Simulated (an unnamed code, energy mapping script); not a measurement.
**Spin model of NiSe in the NiAs structure from collinear orders**

How strongly do the moments of NiSe in the NiAs structure couple under PBE+U (1.98 eV)? The plan is to run several orders and fit a Heisenberg model.

Method: PBE with U = 1.98 eV on Ni d, ortho-atomic projectors; plane waves, U on orthogonalised atomic orbitals unless named otherwise, collinear spin, no spin–orbit coupling, in the unnamed code.

In doubt: warnings of the run leave room for a lower electronic state, so energies may not be the lowest and differences between runs may mislead.

**1. Set-up**

The structure is monoclinic, space group C2/m (No. 12). The conventional cell has a = 6.410 Å, b = 3.678 Å, c = 5.454 Å, α = 90.00°, β = 91.22°, γ = 90.00°. Ni has 6 Se at 2.51 to 2.53 Å and 2 Ni at 2.73 Å nearest. Ni has 6 Se at 2.51 to 2.57 Å and 2 Ni at 2.73 Å nearest. Nearest to Se lie 6 Ni at 2.51 to 2.57 Å. NiAs prototype, lattice guessed from radii. Farther neighbours and most contacts between anions are not listed. That group holds within 0.01 Å; judged at 0.001 Å it is P-1 (No. 2).

This cell was built for the study (NiAs prototype, lattice guessed from radii), not taken from an experiment; the compound need not form in this structure.

The cell was relaxed beforehand in the unnamed code under PBEsol with U = 6 eV on Ni d, ortho-atomic projectors, from parallel moments.

The U corrects the self-interaction that lets semilocal functionals spread d and f electrons too far. Its value here is typed, not computed.

**2. Probe run**

One run in the crystal's own cell, under PBE with U = 4.8 eV on Ni d, ortho-atomic projectors, shows which elements keep a moment. Transition or f elements with 0.3 μB or more enter the spin model; moments induced on other atoms do not.

input.yaml

```yaml
crystal:
  lattice:
    - [3.694557517, -0.009990224, -0.032376618]
    - [-1.855930546, 3.195032007, 0.033886903]
    - [-0.050183169, 0.031676322, 5.453661907]
  atoms:
    - { symbol: Ni, position: [0.0, 0.0, 0.0], spin: 2.0 }
    - { symbol: Ni, position: [0.0, 0.0, 0.5], spin: 2.0 }
    - { symbol: Se, position: [0.334089308, 0.665970101, 0.249155673] }
    - { symbol: Se, position: [0.665910692, 0.334029899, 0.750844327] }
magnetization:
  spin_polarized: true
kpoints:
  mp_grid: { grid: [8, 8, 5] }
hamiltonian:
  xc: pbe
  hubbard:
    sites: [{ species: Ni, l: d, u_eff: 4.8 }]
    projectors: ortho-atomic
scf:
  occupations: { method: fermi_dirac, width: 0.05 }
output:
  eigenvalues: true
```

The run is started by

```sh
> dft run input.yaml --threads 4 --pin off --max-ram 8192MiB --backend cpu --events-out ev --progress --plain --runs-dir out
```

Numbers of over 12 decimals in the logs are rounded to 6 here.

Output:

```text
Engine: dft, aarch64-unknown-linux-gnu
Pseudopotentials: kind: paw
Pseudopotential: Ni, paw, valence charge 18, recommended cutoff 420 eV (normal), Ni.paw
Pseudopotential: Se, paw, valence charge 16, recommended cutoff 420 eV (normal), Se.paw
Functional definition: PBE
  parameter kappa = 0.804
  parameter beta = 0.066725
  exchange = pbe_x(kappa = kappa, mu = beta*pi^2/3)
  correlation = pbe_c(beta = beta)
Crystal: 4 atoms, lattice volume = 64.268 Å³
Basis set: ecut = 420 eV, 1245 PW (Γ)
Bands: 44, of which v1, the nominal top of the filled ones, is band 34 counted from 1 (33 counted from 0)
Symmetry: 2 space group operations
Space group: P-1 (ITA 2), of the structure as read, at distance tolerance 4.0e-5 Å
Magnetic group: BNS 2.4 (UNI 4), of the structure as read, at distance tolerance 4.0e-5 Å
k-points: 162 of 320
Non-local potential: Ni, projectors of the file, l = 0: 3, l = 1: 2, l = 2: 3, l = 3: 1
Non-local potential: Se, projectors of the file, l = 0: 2, l = 1: 2, l = 2: 3, l = 3: 1
PAW form: soft (Blöchl's): semilocal exchange-correlation on the pseudo side does not see the compensation charge
PAW one-centre angular grid: Ni, 590 points (default); XC on 64 Gauss nodes
PAW one-centre angular grid: Se, 590 points (default); XC on 64 Gauss nodes
Initial density: superposition of atomic densities (chi_scale 0.1, normalization cell)
Starting moments: Σ|m| = 4 μB on 2 of 4 sites
Initial wavefunctions: pseudopotential atomic-orbital guess
Functional: x = pbe(κ = 0.804, μ = 0.219515), c = pbe(β = 0.066725)
SCF iter   1: F=—  HF=-22614.607101 eV  |F-HF|=—  |Δ(HF+E_count)|=         —  Δρ=2.20e-1 (↑3.25e-2 ↓2.20e-1)  dr2=2.25e1  dr2_m=8.43e0  M=0.849 μB ∫|m|=0.960 μB  β_m=0.30  ethr=3.10e-3  ⟨swp⟩=5.7  Hψ=49250  notcnv=0  defer=9
preconditioner: auto → Kerker (q_TF=auto, 2.754 Å⁻¹)  [metal: Δε(μ)=0.002 eV  Ē_g=11.827 eV  σ=0.050 eV  W_gap=0.01  n_scr=22 (ndim 8)  ℏωp=26.2 eV  f_vac=0.000  D(μ)=2.24/eV (n_scr^D=22)]
spin=Collinear: Kerker preconditioning applied to the charge; magnetization (m = ρ↑ − ρ↓) channel mixes plain (no charge-response kernel on spin).
SCF iter   2: F=—  HF=-22613.622552 eV  |F-HF|=—  |Δ(HF+E_count)|=   9.85e-1  Δρ=6.00e-2 (↑6.00e-2 ↓5.45e-2)  dr2=6.42e-1  dr2_m=1.72e0  M=1.634 μB ∫|m|=1.687 μB  β_m=0.30  ethr=3.10e-3  ⟨swp⟩=3.0  Hψ=32490  notcnv=0  defer=881
SCF iter   3: F=—  HF=-22613.920359 eV  |F-HF|=—  |Δ(HF+E_count)|=   2.98e-1  Δρ=6.57e-2 (↑3.69e-2 ↓6.57e-2)  dr2=1.29e0  dr2_m=1.46e0  M=1.368 μB ∫|m|=1.420 μB  β_m=0.30  ethr=9.44e-4  ⟨swp⟩=2.2  Hψ=23111  notcnv=0  defer=842
[...]
spin=Collinear: Kerker preconditioning applied to the charge; magnetization (m = ρ↑ − ρ↓) channel mixes plain (no charge-response kernel on spin).
[...]
an SCF along what the orbitals of the run's state read of its open shells (or to have them read: on a GPU, or by another smearing), with the run's symmetry operations kept, reached no lower state that the run goes on to. This is no proof of a minimum
Symmetry: 1 space group operations
k-points: 162 of 320 (time reversal used)
[...]
spin=Collinear: Kerker preconditioning applied to the charge; magnetization (m = ρ↑ − ρ↓) channel mixes plain (no charge-response kernel on spin).
[...]
SCF 3 converged in 55 iterations: F = -22614.978452 eV  dr2 = 1.46e-8
WARN: the run's close named another order or size of the moments than the input gives or it holds, and an SCF from ferromagnetic starting moments (2.00, 2.00, 0.00, 0.00 Bohr magnetons, atom by atom) closed 302.66 meV lower in free energy than the state that the run had reached: every number and product of the report is of that SCF, unless a later one, a look outside its group or a two-sided probe led on from there,  [...]
SCF converged after 55 iterations
Magnetization: 0.0024 μB (34.0012 up, 33.9988 down)
Absolute magnetization: 2.7408 μB (∫|ρ↑−ρ↓|, with the PAW one-centre terms)
Spin contamination: 1.4781 ħ² per cell (⟨S²⟩ above its minimum at these occupations)
Per-site moments (μB) at R_I (Å): [(1.176550, 1.036025), (-1.178701, 1.036944), (0.00113251, 1.036025), (0.00113252, 1.036025)]
Free energy (F): -22614.978452 eV
Harris-Foulkes:  -22614.978452 eV  (|F-HF|=2.41e-9)
Internal energy: -22614.975344 eV  (E = F + TS)
E sigma→0 (E₀):  -22614.976898 eV
Entropy (-TS):   -0.003109 eV (-0.777 meV/atom)
Fermi energy:    13.542144 eV
--- Per-component energies (eV) ---
  E_band       = -1397.230724
  E_kinetic    = 800.813214
  E_local      = -12298.140332  (includes V_loc(G=0)·N_el)
  E_nonlocal   = 97.921356
  E_hartree    = 5542.216813
  E_xc         = -376.089887
  E_vxc        = -412.592257  (∫ρ·V_xc dr)
  E_hubbard    = 2.871558  (on-site DFT+U / exact-exchange correction)
  E_vhub       = -36.086824  (the Hubbard potential's part of the band-sum identity)
  E_paw        = -7094.554521  (= ΣΔE_a)
  E_vpaw       = -633.580909  (= ΣTr[D̂ρ^β])
  E_aug_tail   = -0.000185  (compensation charges beyond the density's cutoff)
  E_ewald      = -9290.013360
  E_smearing   = -0.003109  (= −TS)
  E_closure    = 0.000000  (closes the sum)
  Σ components = -22614.978452   (vs F -22614.978452, Δ=0.00e0)
--- Band table (eV; the first three rows and the last of 324) ---
  k-point 0 ↑: bands = [... 30 lower, 11.4836, 12.3566, 12.3571, 13.5509, 14.8932, 14.9040, 16.4515, 16.5338, ... 6 higher]
  k-point 1 ↑: bands = [... 30 lower, 11.1818, 12.5720, 12.6715, 12.7411, 14.8614, 14.8665, 16.8397, 17.2328, ... 6 higher]
  k-point 2 ↑: bands = [... 30 lower, 10.8750, 11.1171, 13.0743, 13.2078, 14.7665, 14.8106, 17.5440, 17.9562, ... 6 higher]
  k-point 161 ↓: bands = [... 30 lower, 10.4487, 10.7274, 11.8916, 12.3768, 14.0861, 14.5363, 16.2510, 17.3784, ... 6 higher]
Occupation matrices written to <dir>
```

It took 6 min on 4 threads of Arm Neoverse V1, shared host; peak memory 2.6 GiB; 23 min of CPU time.

Spin moment in the sphere by atom:

```tsv
atom	spin moment in the sphere (μB)
Ni1	1.18
Ni2	-1.18
Se3	0.00
Se4	0.00
```

The run ends antiferromagnetic; Ni carries the moments.

**3. A run to fix the orbital filling**

A corrected shell can settle in several orbital fillings. One parallel run, with an occupation width a fifth wider than the orders use, therefore is to supply the occupation matrices. All orders start from them.

input.yaml, the sections that differ from step 2:

```yaml
kpoints:
  mp_grid: { grid: [12, 12, 7] }
hamiltonian:
  xc: pbe
  hubbard:
    sites: [{ species: Ni, l: d, u_eff: 1.98 }]
    projectors: ortho-atomic
scf:
  occupations: { method: fermi_dirac, width: 0.06 }
# crystal, magnetization, output: as in step 2
```

Output:

```text
[...]
Crystal: 4 atoms, lattice volume = 64.268 Å³
Basis set: ecut = 420 eV, 1245 PW (Γ)
Bands: 44, of which v1, the nominal top of the filled ones, is band 34 counted from 1 (33 counted from 0)
Symmetry: 2 space group operations
[...]
k-points: 506 of 1008
[...]
Starting moments: Σ|m| = 4 μB on 2 of 4 sites
[...]
SCF iter   1: F=—  HF=-22617.366437 eV  |F-HF|=—  |Δ(HF+E_count)|=         —  Δρ=2.11e-1 (↑3.69e-2 ↓2.11e-1)  dr2=1.89e1  dr2_m=8.41e0  M=0.912 μB ∫|m|=0.972 μB  β_m=0.30  ethr=3.10e-3  ⟨swp⟩=5.9  Hψ=152870  notcnv=0  defer=69
[...]
SCF iter  25: F=-22616.715336 eV  HF=-22616.715336 eV  |F-HF|=5.11e-8  |Δ(HF+E_count)|=   3.01e-7  Δρ=1.54e-5 (↑1.08e-5 ↓1.54e-5)  dr2=7.72e-8  dr2_m=8.02e-8  M=0.000 μB ∫|m|=0.001 μB  ethr=1.47e-10  ⟨swp⟩=8.6  Hψ=180589  notcnv=0
SCF 1 converged in 25 iterations: F = -22616.715336 eV  dr2 = 7.72e-8
[...]
point 1 (+, 4.0e-4 eV away): F - F(close) = -2.075e-5 eV
  point 2 (+, 1.6e-3 eV away): F - F(close) = -7.921e-5 eV
  point 3 (+, 6.4e-3 eV away): F - F(close) = -3.079e-4 eV
  point 4 (+, 2.6e-2 eV away): F - F(close) = -1.198e-3 eV
  point 5 (+, 1.0e-1 eV away): F - F(close) = -4.518e-3 eV
  point 6 (+, 4.1e-1 eV away): F - F(close) = -1.453e-2 eV
  point 7 (+, 1.6e0 eV away): F - F(close) = -9.118e-3 eV
  point 8 (-, 2.6e-2 eV away): F - F(close) = -1.187e-3 eV
  point 9 (-, 1.0e-1 eV away): F - F(close) = -4.617e-3 eV
  point 10 (-, 4.1e-1 eV away): F - F(close) = -1.569e-2 eV
  point 11 (-, 1.6e0 eV away): F - F(close) = -1.903e-2 eV
  point 12 (-, 6.6e0 eV away): F - F(close) = +4.180e-1 eV
[...]
SCF 2 converged in 16 iterations: F = -22616.837290 eV  dr2 = 3.84e-9
[...]
Symmetry: 1 space group operations
k-points: 506 of 1008 (time reversal used)
[...]
an SCF from ferromagnetic starting moments (2.00, 2.00, 0.00, 0.00 Bohr magnetons, atom by atom) was given up at its iteration 10, 121.55 meV above the state that the run had reached, since its moments had collapsed: that state stands; the SCF set out from the atoms and, under a Hubbard term, can stand on another filling of the shells than the run's state, so that by this SCF it is not known whether that order lies lower
WARN: the starting moments were not kept: 1 of 2 ended reversed and 1 kept their direction, counting a site from 0.1 of the cell's largest site moment. The largest reversed, site 0 (counted from 0, in the order of the report's site_moments_mub), started with +2.0 μB and closes at -8.7e-1 μB in its sphere. The net magnetisation is 2.0e-3 μB in size, at most 0.1 of the 4 μB that the starting moments add up to as vector [...]
SCF converged after 16 iterations
Magnetization: -0.0020 μB (33.9990 up, 34.0010 down)
Absolute magnetization: 2.0606 μB (∫|ρ↑−ρ↓|, with the PAW one-centre terms)
[...]
Per-site moments (μB) at R_I (Å): [(-0.866350, 1.036025), (0.868098, 1.036944), (-0.000920628, 1.036025), (-0.000920628, 1.036025)]
Free energy (F): -22616.837290 eV
[...]
Internal energy: -22616.819081 eV  (E = F + TS)
E sigma→0 (E₀):  -22616.828185 eV
Entropy (-TS):   -0.018209 eV (-4.552 meV/atom)
Fermi energy:    13.378230 eV
[...]
--- Band table (eV; the first three rows and the last of 1012) ---
  k-point 0 ↑: bands = [... 30 lower, 12.2471, 12.2541, 12.2788, 13.3941, 14.8247, 14.8354, 16.4636, 16.5166, ... 6 higher]
  k-point 1 ↑: bands = [... 30 lower, 12.1481, 12.5474, 12.5906, 12.8558, 14.7868, 14.7892, 16.6932, 16.9304, ... 6 higher]
  k-point 2 ↑: bands = [... 30 lower, 11.7736, 11.9454, 13.0177, 13.1125, 14.6469, 14.6854, 17.1517, 17.6841, ... 6 higher]
  k-point 505 ↓: bands = [... 30 lower, 11.3357, 11.4401, 12.3003, 12.9185, 13.7081, 14.1885, 16.4002, 17.2491, ... 6 higher]
Occupation matrices written to <dir>
```

Run time: 6.2 min. Hardware: 4 threads; peak memory 3.2 GiB; 24 min of CPU time.

Read from the output:

```
final state                       : antiferromagnetic
electrons in the corrected shells : 8.826, 8.826 e
largest moment                    : 0.868 μB
```

(Continued in part 2 of 2.)

[Logs and program files are shortened in this print: banners, set-up blocks, solver, clock and traceback lines can be left out without a mark of their own.]

[Logs are printed without paths, hosts, clocks, repeated set-up lines and the standing remarks that a program may print on its own settings, such as how far it seeks lower states.]

[Hosts, paths, dates, database ids (printed as entryN), source tags and the programs' standing remarks are cut or masked in the printed files.]

[Where a cell is said to come from a database of computed structures, the database is the Materials Project.]
